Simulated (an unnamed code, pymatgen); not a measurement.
## Indexing a powder pattern

A single-phase powder gives the lines below with neutrons of λ = 2.52 Å. Its formula is CaCo3. Its calculated density is 5.53 g/cm³.

The pattern is calculated, not measured: kinematic powder neutron diffraction, constant wavelength, bound coherent scattering lengths of natural elements, Lorentz factor 1/(sin² θ cos θ), nuclear scattering alone (pymatgen; isotropic B of 1.52 Å² (Co) and 1.14 Å² (Ca)). Listed are lines of intensity 1 or more between 0° and 90°.

| 2θ (°) | d (Å) | I |
| --- | --- | --- |
| 27.242 | 5.3504 | 4.3 |
| 46.822 | 3.1712 | 22.3 |
| 48.145 | 3.0891 | 15.2 |
| 56.197 | 2.6752 | 20.5 |
| 69.420 | 2.2128 | 100.0 |
| 77.080 | 2.0223 | 24.0 |
| 79.588 | 1.9687 | 24.3 |
| 85.997 | 1.8476 | 1.0 |

**Task.** Index the lines, give the cell and say what the absences tell of the space group.

The lines index on hexagonal axes, where 1/d² = 4(h² + hk + k²)/(3a²) + l²/c². Least squares over the listed lines gives 4/(3a²) = 0.034932 and 1/c² = 0.064506 Å⁻².

| 2θ (°) | 1/d² obs | hkl | 1/d² calc |
| --- | --- | --- | --- |
| 27.242 | 0.03493 | 100 | 0.03493 |
| 46.822 | 0.09944 | 101 | 0.09944 |
| 48.145 | 0.10480 | 110 | 0.10480 |
| 56.197 | 0.13973 | 200 | 0.13973 |
| 69.420 | 0.20423 | 201 | 0.20423 |
| 77.080 | 0.24452 | 210 | 0.24452 |
| 79.588 | 0.25802 | 002 | 0.25802 |
| 85.997 | 0.29296 | 102 | 0.29296 |

Cell: a = 6.1781 Å, c = 3.9373 Å; volume 130.2 Å³.

In the true structure no condition holds for general hkl: the lattice is primitive. Further conditions: hhl: l=2n (conditions on zones mark glide planes, those on rows screw axes). Absences alone leave P31c, P-31c, P6_3mc, P-62c and P6_3/mmc; intensities must choose among them.

Z = ρV/(1.6605 M) = 5.53 × 130.2/(1.6605 × 216.88) = 2.00, so Z = 2.

Structure used (CaCo3, P6_3/mmc (no. 194)):

| site | atom | x | y | z |
| --- | --- | --- | --- | --- |
| 6h | Co | 0.2512 | 0.1256 | 3/4 |
| 2d | Ca | 2/3 | 1/3 | 1/4 |

A made-up structure: cell and coordinates come from a PBEsol relaxation of a made-up starting structure.

What the underlying runs cost (CaCo3), all on 4 threads of Intel Xeon Platinum 8488C (Sapphire Rapids), shared host:

| program | run | level | atoms | k-mesh | cutoff | wall time |
| --- | --- | --- | --- | --- | --- | --- |
| pymatgen | neutron powder pattern | – | – | – | – | 1.1 s |
| unnamed code | cell relaxation | PBEsol, spin-polarised | 8 | 6×6×6 | 420 eV | 2.3 min |

[A formula made up here can match a known compound.]
